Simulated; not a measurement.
**Phonon-limited resistivity of SrNiPt in the AlB2 type**

The plan: relax SrNiPt in the AlB2 type, check its phonons, and, if the lattice is stable, compute its Eliashberg function and ρ(T).

Program: an electronic-structure code. Level of theory: DFT PBE, scalar-relativistic, plane waves, PAW; PAW set soft_1. Results are calculated unless marked as measured.

The structure was built from a prototype and need not be the compound's stable phase.

### 1. Starting point

It takes space group P-6m2 (No. 187, hexagonal). The conventional cell has a = 4.487 Å, b = 4.487 Å, c = 4.711 Å, α = 90.00°, β = 90.00°, γ = 120.00°. Nearest to Sr lie 6 Ni at 3.50 Å and 6 Pt at 3.50 Å. Nearest to Pt lie 3 Ni at 2.59 Å and 6 Sr at 3.50 Å. Nearest to Ni lie 3 Pt at 2.59 Å and 6 Sr at 3.50 Å. Farther neighbours are not listed.

### 2. Rough relaxation

Large forces or a large pressure at the start call for a first relaxation with loose thresholds.

Input file input.yaml:

```yaml
crystal:
  lattice:
    - [4.4871, 0.0, 0.0]
    - [-2.24355, 3.88594, 0.0]
    - [0.0, 0.0, 4.71145]
  atoms:
    - { symbol: Sr, position: [0.0, 0.0, 0.0] }
    - { symbol: Pt, position: [0.33333333, 0.66666667, 0.5] }
    - { symbol: Ni, position: [0.66666667, 0.33333333, 0.5] }
kpoints:
  mp_grid: { grid: [6, 6, 4] }
hamiltonian:
  xc: pbe
  pseudopotentials: { kind: paw, paw: { folder: soft_1 } }
scf:
  occupations: { method: gaussian, width: 0.1 }
output:
  forces: true
  stress: true
  eigenvalues: true
relax:
  adjacent_minimum: "off"
  f_tol: 0.05
  max_steps: 80
  cell: { stress_tol: 0.5 }
```

The run is started by

```sh
$ dft run input.yaml --threads 4 --pin off --max-ram 12288MiB --backend cpu --events-out ev --progress --plain --runs-dir out
```

Numbers of over 12 decimals in the logs are rounded to 6 here.

The log of the run:

```text
The last accepted step is kept in <dir> (removed where the run ends without a failure and the disk answers)
Engine: dft, x86_64-unknown-linux-gnu
Pseudopotentials: kind: paw
Pseudopotential: Sr, paw, valence charge 10, recommended cutoff 420 eV (normal), soft_1/Sr.paw
Pseudopotential: Pt, paw, valence charge 18, recommended cutoff 420 eV (normal), soft_1/Pt.paw
Pseudopotential: Ni, paw, valence charge 18, recommended cutoff 420 eV (normal), soft_1/Ni.paw
Functional definition: PBE
  parameter kappa = 0.804
  parameter beta = 0.066725
  exchange = pbe_x(kappa = kappa, mu = beta*pi^2/3)
  correlation = pbe_c(beta = beta)
Crystal: 3 atoms, lattice volume = 82.152 Å³
Basis set: ecut = 420 eV, 1617 PW (Γ), exchange–correlation on 60×60×64 points (8 copies of the dense FFT grid, shifted against one another)
Bands: 28, of which v1, the nominal top of the filled ones, is band 23 counted from 1 (22 counted from 0)
Symmetry: 12 space group operations
Space group: P-6m2 (ITA 187), of the structure as read, at distance tolerance 4.3e-5 Å
k-points: 21 of 144 (time reversal used)
Non-local potential: Sr, projectors of the file, l = 0: 3, l = 1: 2, l = 2: 2
Non-local potential: Pt, projectors of the file, l = 0: 3, l = 1: 2, l = 2: 2, l = 3: 1
Non-local potential: Ni, projectors of the file, l = 0: 3, l = 1: 2, l = 2: 3, l = 3: 1
PAW form: soft (Blöchl's): semilocal exchange-correlation on the pseudo side does not see the compensation charge
PAW one-centre angular grid: Sr, 110 points (default); XC on 64 Gauss nodes
PAW one-centre angular grid: Pt, 590 points (default); XC on 64 Gauss nodes
PAW one-centre angular grid: Ni, 590 points (default); XC on 64 Gauss nodes
Initial density: superposition of atomic densities (chi_scale 0.1, normalization cell, long waves kept (reshape's long-wave potential 0.00 eV rms))
Initial wavefunctions: pseudopotential atomic-orbital guess
Functional: x = pbe(κ = 0.804, μ = 0.219515), c = pbe(β = 0.066725)
SCF iter   1: F=—  HF=-21918.300814 eV  |F-HF|=—  |Δ(HF+E_count)|=         —  Δρ=2.56e-1  dr2=8.62e1  ethr=3.10e-3  ⟨swp⟩=7.3  Hψ=3011  notcnv=0
preconditioner: auto → Kerker (q_TF=auto, 2.477 Å⁻¹)  [metal: Δε(μ)=0.041 eV  Ē_g=8.274 eV  σ=0.100 eV  W_gap=0.22  n_scr=20 (ndim 8)  ℏωp=21.7 eV  f_vac=0.000  D(μ)=3.91/eV (n_scr^D=28)]
SCF iter   2: F=—  HF=-21912.073932 eV  |F-HF|=—  |Δ(HF+E_count)|=    6.23e0  Δρ=1.28e-1  dr2=1.74e1  ethr=3.10e-3  ⟨swp⟩=3.6  Hψ=1503  notcnv=0  defer=5
SCF iter   3: F=—  HF=-21909.911763 eV  |F-HF|=—  |Δ(HF+E_count)|=    2.16e0  Δρ=4.39e-2  dr2=3.10e0  ethr=3.10e-3  ⟨swp⟩=3.0  Hψ=1385  notcnv=0  defer=9
SCF iter   4: F=—  HF=-21909.547356 eV  |F-HF|=—  |Δ(HF+E_count)|=   3.64e-1  Δρ=1.94e-2  dr2=4.21e-1  ethr=3.10e-3  ⟨swp⟩=2.4  Hψ=932  notcnv=0  defer=9
SCF iter   5: F=—  HF=-21909.485458 eV  |F-HF|=—  |Δ(HF+E_count)|=   6.19e-2  Δρ=1.74e-2  dr2=1.76e-1  ethr=9.16e-4  ⟨swp⟩=3.0  Hψ=910  notcnv=0  defer=11
SCF iter   6: F=—  HF=-21909.484597 eV  |F-HF|=—  |Δ(HF+E_count)|=   8.61e-4  Δρ=5.20e-3  dr2=1.62e-2  ethr=3.83e-4  ⟨swp⟩=2.0  Hψ=672  notcnv=0  defer=11
SCF iter   7: F=—  HF=-21909.484464 eV  |F-HF|=—  |Δ(HF+E_count)|=   1.33e-4  Δρ=1.00e-3  dr2=1.34e-3  ethr=3.52e-5  ⟨swp⟩=1.0  Hψ=578  notcnv=0  defer=11
SCF iter   8: F=—  HF=-21909.484182 eV  |F-HF|=—  |Δ(HF+E_count)|=   2.82e-4  Δρ=8.55e-4  dr2=8.33e-4  ethr=2.90e-6  ⟨swp⟩=2.6  Hψ=934  notcnv=0  defer=11
SCF iter   9: F=—  HF=-21909.484068 eV  |F-HF|=—  |Δ(HF+E_count)|=   1.14e-4  Δρ=1.54e-4  dr2=2.62e-5  ethr=1.81e-6  ⟨swp⟩=2.1  Hψ=725  notcnv=0  defer=11
SCF iter  10: F=—  HF=-21909.484074 eV  |F-HF|=—  |Δ(HF+E_count)|=   5.94e-6  Δρ=2.89e-5  dr2=1.20e-6  ethr=5.69e-8  ⟨swp⟩=2.3  Hψ=875  notcnv=0  defer=11
SCF iter  11: F=—  HF=-21909.484074 eV  |F-HF|=—  |Δ(HF+E_count)|=   2.51e-7  Δρ=2.38e-5  dr2=4.37e-7  ethr=2.60e-9  ⟨swp⟩=2.0  Hψ=982  notcnv=0  defer=11
SCF iter  12: F=—  HF=-21909.484074 eV  |F-HF|=—  |Δ(HF+E_count)|=   1.00e-7  Δρ=1.11e-5  dr2=1.15e-7  ethr=9.51e-10  ⟨swp⟩=2.0  Hψ=706  notcnv=0  defer=11
SCF iter  13: F=-21909.484074 eV  HF=-21909.484074 eV  |F-HF|=4.44e-9  |Δ(HF+E_count)|=   2.58e-9  Δρ=2.80e-6  dr2=1.01e-8  ethr=2.17e-10  ⟨swp⟩=8.9  Hψ=2450  notcnv=0
SCF 1 converged in 13 iterations: F = -21909.484074 eV  dr2 = 1.01e-8
  greatest PAW one-centre occupation: 1.001 electrons in one spin orbital (limit 2), on the Ni atom at site 2 (counted from 0), in its partial waves of l = 1
relax step   1: F+E_penalty+E_count = -21909.48407433 eV  Δ(F+E_penalty+E_count) = +0.000e0 eV  max|allowed force component| = 5.474e-17 eV/Å  Δτ_max = 0.0000 Å  P = -10.333 GPa  Ω = 82.152 Å³  (13 SCF iters, dr2 threshold 1.00e-7 eV, accepted)
Crystal: 3 atoms, lattice volume = 71.774 Å³
Basis set: ecut = 420 eV, 1413 PW (Γ), exchange–correlation on 60×60×64 points (8 copies of the dense FFT grid, shifted against one another)
Initial density: handed on by an earlier stage of this run
Initial wavefunctions: those handed on with the density
iter 1 solved again at ethr=1.70e-3 eV; its pass at ethr=3.10e-3 eV (dr2=7.81e-1 eV) is discarded
SCF iter   1: F=—  HF=-21910.140820 eV  |F-HF|=—  |Δ(HF+E_count)|=         —  Δρ=2.37e-2  dr2=7.81e-1  ethr=1.70e-3  ⟨swp⟩=1.0  Hψ=3453  notcnv=0
preconditioner: auto → Resta (q_TF=auto, 2.533 Å⁻¹)  ε∞=9.2  [insulator: Δε(μ)=0.208 eV  Ē_g=8.084 eV  σ=0.100 eV  W_gap=0.66  n_scr=20 (ndim 8)  ℏωp=23.2 eV  f_vac=0.000  D(μ)=1.09/eV (n_scr^D=2)  ε∞_Penn≈9.2]
SCF iter   2: F=—  HF=-21910.044239 eV  |F-HF|=—  |Δ(HF+E_count)|=   9.66e-2  Δρ=1.06e-2  dr2=1.65e-1  ethr=1.70e-3  ⟨swp⟩=1.8  Hψ=622  notcnv=0
SCF iter   3: F=—  HF=-21910.018644 eV  |F-HF|=—  |Δ(HF+E_count)|=   2.56e-2  Δρ=1.80e-3  dr2=3.92e-3  ethr=3.59e-4  ⟨swp⟩=1.9  Hψ=807  notcnv=0
SCF iter   4: F=—  HF=-21910.017755 eV  |F-HF|=—  |Δ(HF+E_count)|=   8.89e-4  Δρ=3.79e-4  dr2=1.30e-4  ethr=8.52e-6  ⟨swp⟩=2.8  Hψ=1227  notcnv=0  defer=1
SCF iter   5: F=—  HF=-21910.017737 eV  |F-HF|=—  |Δ(HF+E_count)|=   1.88e-5  Δρ=1.14e-4  dr2=1.33e-5  ethr=2.83e-7  ⟨swp⟩=2.7  Hψ=923  notcnv=0  defer=1
SCF iter   6: F=—  HF=-21910.017737 eV  |F-HF|=—  |Δ(HF+E_count)|=   1.81e-7  Δρ=9.83e-5  dr2=5.71e-6  ethr=2.89e-8  ⟨swp⟩=2.0  Hψ=879  notcnv=0  defer=1
SCF iter   7: F=—  HF=-21910.017737 eV  |F-HF|=—  |Δ(HF+E_count)|=   6.87e-8  Δρ=4.67e-5  dr2=9.98e-7  ethr=1.24e-8  ⟨swp⟩=2.0  Hψ=686  notcnv=0  defer=1
SCF iter   8: F=-21910.017737 eV  HF=-21910.017737 eV  |F-HF|=2.40e-8  |Δ(HF+E_count)|=   6.66e-8  Δρ=7.06e-6  dr2=6.41e-8  ethr=6.52e-10  ⟨swp⟩=9.0  Hψ=2777  notcnv=0
SCF 2 converged in 8 iterations: F = -21910.017737 eV  dr2 = 6.41e-8
relax step   2: F+E_penalty+E_count = -21910.01773654 eV  Δ(F+E_penalty+E_count) = -5.337e-1 eV  max|allowed force component| = 2.359e-16 eV/Å  Δτ_max = 0.0000 Å  P = -4.834 GPa  Ω = 71.774 Å³  energy of the carried Pulay correction = +1.983e-3 eV  (8 SCF iters, dr2 threshold 3.00e-7 eV, accepted)
Crystal: 3 atoms, lattice volume = 64.135 Å³
Basis set: ecut = 420 eV, 1203 PW (Γ), exchange–correlation on 60×60×64 points (8 copies of the dense FFT grid, shifted against one another)
iter 1 solved again at ethr=8.69e-4 eV; its pass at ethr=3.10e-3 eV (dr2=4.00e-1 eV) is discarded
SCF iter   1: F=—  HF=-21910.149473 eV  |F-HF|=—  |Δ(HF+E_count)|=         —  Δρ=1.83e-2  dr2=4.04e-1  ethr=8.69e-4  ⟨swp⟩=1.0  Hψ=3092  notcnv=0
preconditioner: auto → Resta (q_TF=auto, 2.581 Å⁻¹)  ε∞=9.4  [insulator: Δε(μ)=0.216 eV  Ē_g=8.447 eV  σ=0.100 eV  W_gap=0.71  n_scr=20 (ndim 8)  ℏωp=24.5 eV  f_vac=0.000  D(μ)=1.10/eV (n_scr^D=8)  ε∞_Penn≈9.4]
SCF iter   2: F=—  HF=-21910.094350 eV  |F-HF|=—  |Δ(HF+E_count)|=   5.51e-2  Δρ=8.54e-3  dr2=9.26e-2  ethr=8.69e-4  ⟨swp⟩=1.9  Hψ=628  notcnv=0
SCF iter   3: F=—  HF=-21910.079369 eV  |F-HF|=—  |Δ(HF+E_count)|=   1.50e-2  Δρ=1.58e-3  dr2=1.75e-3  ethr=2.01e-4  ⟨swp⟩=2.0  Hψ=737  notcnv=0
SCF iter   4: F=—  HF=-21910.078983 eV  |F-HF|=—  |Δ(HF+E_count)|=   3.86e-4  Δρ=5.80e-4  dr2=2.41e-4  ethr=3.81e-6  ⟨swp⟩=2.2  Hψ=1099  notcnv=0
SCF iter   5: F=—  HF=-21910.078969 eV  |F-HF|=—  |Δ(HF+E_count)|=   1.42e-5  Δρ=3.44e-4  dr2=5.47e-5  ethr=5.25e-7  ⟨swp⟩=2.0  Hψ=950  notcnv=0
SCF iter   6: F=—  HF=-21910.078959 eV  |F-HF|=—  |Δ(HF+E_count)|=   9.48e-6  Δρ=8.31e-5  dr2=5.33e-6  ethr=1.19e-7  ⟨swp⟩=2.0  Hψ=751  notcnv=0
SCF iter   7: F=—  HF=-21910.078959 eV  |F-HF|=—  |Δ(HF+E_count)|=   7.31e-7  Δρ=3.73e-5  dr2=7.34e-7  ethr=1.16e-8  ⟨swp⟩=2.2  Hψ=846  notcnv=0
SCF iter   8: F=-21910.078959 eV  HF=-21910.078959 eV  |F-HF|=6.02e-9  |Δ(HF+E_count)|=   3.23e-9  Δρ=5.71e-6  dr2=2.03e-8  ethr=6.52e-10  ⟨swp⟩=9.0  Hψ=2724  notcnv=0
SCF 3 converged in 8 iterations: F = -21910.078959 eV  dr2 = 2.03e-8
relax step   3: F+E_penalty+E_count = -21910.07895869 eV  Δ(F+E_penalty+E_count) = -6.122e-2 eV  max|allowed force component| = 1.820e-16 eV/Å  Δτ_max = 0.0000 Å  P = +3.217 GPa  Ω = 64.135 Å³  energy of the carried Pulay correction = +3.556e-3 eV  (8 SCF iters, dr2 threshold 3.00e-7 eV, accepted)
[...]
relax step   4: F+E_penalty+E_count = -21910.10117519 eV  Δ(F+E_penalty+E_count) = -2.222e-2 eV  max|allowed force component| = 7.864e-17 eV/Å  Δτ_max = 0.0000 Å  P = -0.391 GPa  Ω = 66.815 Å³  energy of the carried Pulay correction = +2.967e-3 eV  (7 SCF iters, dr2 threshold 3.00e-7 eV, accepted)
Basis set: ecut = 420 eV, 1281 PW (Γ), exchange–correlation on 60×60×60 points (8 copies of the dense FFT grid, shifted against one another)
Initial wavefunctions: pseudopotential atomic-orbital guess (no wavefunctions were taken with the density)
iter 1 solved again at ethr=1.43e-5 eV; its pass at ethr=3.10e-3 eV (dr2=6.57e-3 eV) is discarded
SCF iter   1: F=—  HF=-21910.097366 eV  |F-HF|=—  |Δ(HF+E_count)|=         —  Δρ=4.27e-4  dr2=3.36e-5  ethr=1.43e-5  ⟨swp⟩=2.7  Hψ=4149  notcnv=0
eigensolver tolerance schedule: the retry pair's looser diagonalisation over-reported the residual by 194.53 of it (diagonalisation noise at 9.07 of the residual, at the tolerance the schedule requests for it); recorded, not acted on — ethr = c·dr2/N_el stays at c = 1.0e-1
preconditioner: auto → Resta (q_TF=auto, 2.564 Å⁻¹)  ε∞=9.2  [insulator: Δε(μ)=0.141 eV  Ē_g=8.377 eV  σ=0.100 eV  W_gap=0.66  n_scr=20 (ndim 8)  ℏωp=24.0 eV  f_vac=0.000  D(μ)=1.35/eV (n_scr^D=8)  ε∞_Penn≈9.2]
SCF iter   2: F=—  HF=-21910.097425 eV  |F-HF|=—  |Δ(HF+E_count)|=   5.85e-5  Δρ=3.28e-4  dr2=3.21e-5  ethr=7.31e-8  ⟨swp⟩=2.6  Hψ=1142  notcnv=0
SCF iter   3: F=—  HF=-21910.097411 eV  |F-HF|=—  |Δ(HF+E_count)|=   1.40e-5  Δρ=8.34e-5  dr2=2.67e-6  ethr=6.97e-8  ⟨swp⟩=1.9  Hψ=918  notcnv=0
SCF iter   4: F=—  HF=-21910.097375 eV  |F-HF|=—  |Δ(HF+E_count)|=   3.56e-5  Δρ=1.73e-5  dr2=1.31e-7  ethr=5.79e-9  ⟨swp⟩=2.0  Hψ=686  notcnv=0
SCF iter   5: F=—  HF=-21910.097376 eV  |F-HF|=—  |Δ(HF+E_count)|=   7.67e-8  Δρ=8.22e-6  dr2=4.26e-8  ethr=2.84e-10  ⟨swp⟩=2.0  Hψ=1072  notcnv=0
SCF iter   6: F=-21910.097376 eV  HF=-21910.097376 eV  |F-HF|=2.41e-9  |Δ(HF+E_count)|=  8.66e-10  Δρ=1.91e-6  dr2=2.89e-9  ethr=6.52e-12  ⟨swp⟩=4.3  Hψ=2523  notcnv=0
SCF 5 converged in 6 iterations: F = -21910.097376 eV  dr2 = 2.89e-9
relax step   5: F+E_penalty+E_count = -21910.09737551 eV  Δ(F+E_penalty+E_count) = +3.800e-3 eV  max|allowed force component| = 1.280e-16 eV/Å  Δτ_max = 0.0000 Å  P = -0.388 GPa  Ω = 66.815 Å³  stress off target by 4.62e-1 GPa  SCF on the basis re-selected at this cell (its energy is not comparable with the rows above)  (6 SCF iters)
basis re-selected at this cell: Δ(F+E_penalty+E_count) = +3.800e-3 eV, ΔP = +0.003 GPa vs the last step (what re-selecting the basis moved, of the pressure what is left beyond the Pulay correction that the steps carried, after the strain that the cell walked since its last selection, with what the two solves' SCF thresholds leave and, on support functions, any second-order correction that the steps lacked; it is no measure of the basis error at this ecutwfc). The dense FFT grid was sized anew with the basis: this SCF ran on 30×30×30 points, the steps before it on 30×30×32, so part of this shift can come from that change (see relax.cell in the input reference). [rest of the remark cut]
SCF converged after 6 iterations
Free energy (F): -21910.097376 eV
Harris-Foulkes:  -21910.097376 eV  (|F-HF|=2.41e-9)
Internal energy: -21910.090601 eV  (E = F + TS)
E sigma→0 (E₀):  -21910.093988 eV
Entropy (-TS):   -0.006775 eV (-2.258 meV/atom)
Fermi energy:    11.597799 eV
--- Per-component energies (eV) ---
  E_band       = -768.551022
  E_kinetic    = 1171.503425
  E_local      = -7315.205318  (includes V_loc(G=0)·N_el)
  E_nonlocal   = 322.053903
  E_hartree    = 3296.141696
  E_xc         = -520.026582
  E_vxc        = -571.743990  (∫ρ·V_xc dr)
  E_paw        = -13834.944802  (= ΣΔE_a)
  E_vpaw       = -967.438888  (= ΣTr[D̂ρ^β])
  E_aug_tail   = 0.001992  (compensation charges beyond the density's cutoff)
  E_ewald      = -5029.614916
  E_smearing   = -0.006775  (= −TS)
  E_closure    = 0.000000  (closes the sum)
  Σ components = -21910.097376   (vs F -21910.097376, Δ=0.00e0)
--- Forces (eV/Å), atoms counted from 1 ---
  atom   1  Sr    -0.00000000     0.00000000     0.00000000
  atom   2  Pt    -0.00000000     0.00000000     0.00000000
  atom   3  Ni     0.00000000    -0.00000000     0.00000000
  max |Σ_I F_I| component: 6.01e-17 eV/Å
--- Stress (GPa, compression-positive) ---
       -0.461772       0.000000      -0.000000
        0.000000      -0.461772      -0.000000
       -0.000000      -0.000000      -0.240973
  P = ⅓ Tr σ = -0.3882 GPa (-3.882 kbar)
--- Band table (eV; the first three rows and the last of 21) ---
  k-point 0: bands = [... 19 lower, 10.0993, 11.0058, 11.0258, 11.0258, 14.8012, 14.8717, 14.8824, 14.8824, ... 1 higher]
  k-point 1: bands = [... 19 lower, 10.0586, 11.1041, 11.1041, 11.1206, 12.2446, 15.5188, 15.5188, 16.3320, ... 1 higher]
  k-point 2: bands = [... 19 lower, 10.0315, 10.0315, 11.1742, 11.1742, 11.2749, 16.6557, 16.6557, 17.1845, ... 1 higher]
  k-point 20: bands = [... 19 lower, 10.8175, 10.9763, 11.4439, 11.5315, 12.1118, 13.2119, 13.4787, 13.7431, ... 1 higher]
--- Relaxed structure (4 steps of the walk, 4 accepted, 1 SCFs on fresh bases) ---
  F+E_penalty+E_count = -21910.09737551 eV   max|allowed force component| = 1.280e-16 eV/Å   (the final SCF, on the basis selected at the relaxed cell)
  cell:  # Å, volume = 66.8155 Å³
    - [4.194133, 0.0, 0.0]
    - [-2.097066, 3.632226, 0.0]
    - [0.0, 0.0, 4.385933]
  atoms:
    - { symbol: Sr, position: [0, 0, 0.0] }
    - { symbol: Pt, position: [0.333333, 0.666667, 0.5] }
    - { symbol: Ni, position: [0.666667, 0.333333, 0.5] }
```

Wall time 6.3 s (4 threads of Intel Xeon Platinum 8488C (Sapphire Rapids), shared host); peak memory 0.51 GiB.

This run has no spin polarisation, although Ni can carry a moment.

Relaxation path:

| step | energy less that of the first step (eV) | largest force component (eV/Å) | pressure (GPa) | volume (Å³) |
| --- | --- | --- | --- | --- |
| 1 | 0.0000 | 0.0000 | -10.33 | 82.15 |
| 2 | -0.5337 | 0.0000 | -4.83 | 71.77 |
| 3 | -0.5949 | 0.0000 | 3.22 | 64.13 |
| 4 | -0.6171 | 0.0000 | -0.39 | 66.82 |
| 5* | -0.6133 | 0.0000 | -0.39 | 66.82 |

Relaxation steps marked * repeat the geometry before them on a plane-wave basis chosen anew for their cell, so energy and pressure can jump there.

Forces are held to the 12 operations that the run works with; a distortion that breaks them can't arise in this run.

| conventional cell, symmetrised | before | after | change |
| --- | --- | --- | --- |
| a (Å) | 4.487 | 4.194 | -6.5 % |
| b (Å) | 4.487 | 4.194 | -6.5 % |
| c (Å) | 4.711 | 4.386 | -6.9 % |
| volume (Å³/atom) | 27.38 | 22.27 | -18.7 % |

Final coordinates:

```xyz
3
Lattice="4.1941 0.0000 0.0000 -2.0971 3.6322 0.0000 0.0000 0.0000 4.3859" Properties=species:S:1:pos:R:3 pbc="T T T"
Sr    0.0000    0.0000    0.0000
Pt    0.0000    2.4215    2.1930
Ni    2.0971    1.2107    2.1930
```

This step gave:

- pressure: -0.3882 GPa
- volume per atom: 22.27 Å³/atom
- metallic on mesh: yes
- gap on the k-mesh: 0 eV

The largest force is now zero by symmetry and the largest stress component 0.46 GPa.

### 3. Relaxation

The structure is brought to rest under this functional.

input.yaml, the sections that differ from step 2:

```yaml
crystal:
  lattice:
    - [4.1941328229, 0.0, 0.0]
    - [-2.0970664114, 3.6322255715, 0.0]
    - [0.0, 0.0, 4.3859328598]
  atoms:
    - { symbol: Sr, position: [0.0, 0.0, 0.0] }
    - { symbol: Pt, position: [0.3333333333, 0.6666666667, 0.5] }
    - { symbol: Ni, position: [0.6666666667, 0.3333333333, 0.5] }
kpoints:
  mp_grid: { grid: [9, 9, 8] }
relax:
  adjacent_minimum: "off"
  f_tol: 0.005
  max_steps: 80
  cell: { stress_tol: 0.05 }
# hamiltonian, scf, output: as in step 2
```

The log of the run:

```text
[the first part of the log is left out]
  E_vxc        = -571.902821  (∫ρ·V_xc dr)
  E_paw        = -13834.831456  (= ΣΔE_a)
  E_vpaw       = -967.239239  (= ΣTr[D̂ρ^β])
  E_aug_tail   = 0.001989  (compensation charges beyond the density's cutoff)
  E_ewald      = -5034.890439
  E_smearing   = -0.007425  (= −TS)
  E_closure    = -0.000000  (closes the sum)
  Σ components = -21910.097342   (vs F -21910.097342, Δ=0.00e0)
[...]
--- Stress (GPa, compression-positive) ---
       -0.000786       0.000000       0.000000
        0.000000      -0.000786       0.000000
        0.000000       0.000000       0.005101
  P = ⅓ Tr σ = 0.0012 GPa (0.012 kbar)
--- Band table (eV; the first three rows and the last of 60) ---
[...]
--- Relaxed structure (3 steps of the walk, 3 accepted, 1 SCFs on fresh bases) ---
[...]
cell:  # Å, volume = 66.5413 Å³
    - [4.186354, -2.88141312684127e-11, 0.0]
    - [-2.093177, 3.625489, 0.0]
    - [0.0, 0.0, 4.384184]
  atoms:
    - { symbol: Sr, position: [0, 0, 0.0] }
    - { symbol: Pt, position: [0.333333, 0.666667, 0.500000] }
    - { symbol: Ni, position: [0.666667, 0.333333, 0.500000] }
```

Run time: 10 s. Hardware: 4 threads; peak memory 0.53 GiB; 39 s of CPU time.

Step by step:

| step | energy less that of the first step (eV) | largest force component (eV/Å) | pressure (GPa) | volume (Å³) |
| --- | --- | --- | --- | --- |
| 1 | 0.0000 | 0.0000 | -0.36 | 66.82 |
| 2 | -0.0004 | 0.0000 | 0.02 | 66.51 |
| 3 | -0.0004 | 0.0000 | 0.00 | 66.54 |
| 4 | -0.0004 | 0.0000 | 0.00 | 66.54 |

The log counts 1 steps on a newly chosen plane-wave basis, not all of them marked here; energy and pressure can jump at such steps.

| conventional cell, symmetrised | before | after | change |
| --- | --- | --- | --- |
| a (Å) | 4.194 | 4.186 | -0.2 % |
| b (Å) | 4.194 | 4.186 | -0.2 % |
| c (Å) | 4.386 | 4.384 | -0.0 % |
| volume (Å³/atom) | 22.27 | 22.18 | -0.4 % |

The relaxed structure:

```
Sr Pt Ni
1.0
     4.18635    0.00000    0.00000
    -2.09318    3.62549    0.00000
     0.00000    0.00000    4.38418
Sr Pt Ni
1 1 1
Direct
  0.00000 0.00000 0.00000
  0.33333 0.66667 0.50000
  0.66667 0.33333 0.50000
```

This step gave:

```
pressure        : 0.001176 GPa
volume per atom : 22.18 Å³/atom
```

The largest force is now zero by symmetry and the largest stress component 0.0051 GPa.

(Part 1 of 4 ends here.)

[Logs are printed without paths, hosts, clocks, repeated set-up lines and the standing remarks that a program may print on its own settings, such as how far it seeks lower states.]

[Hosts, paths, dates, database ids (printed as entryN), source tags and the programs' standing remarks are cut or masked in the printed files.]
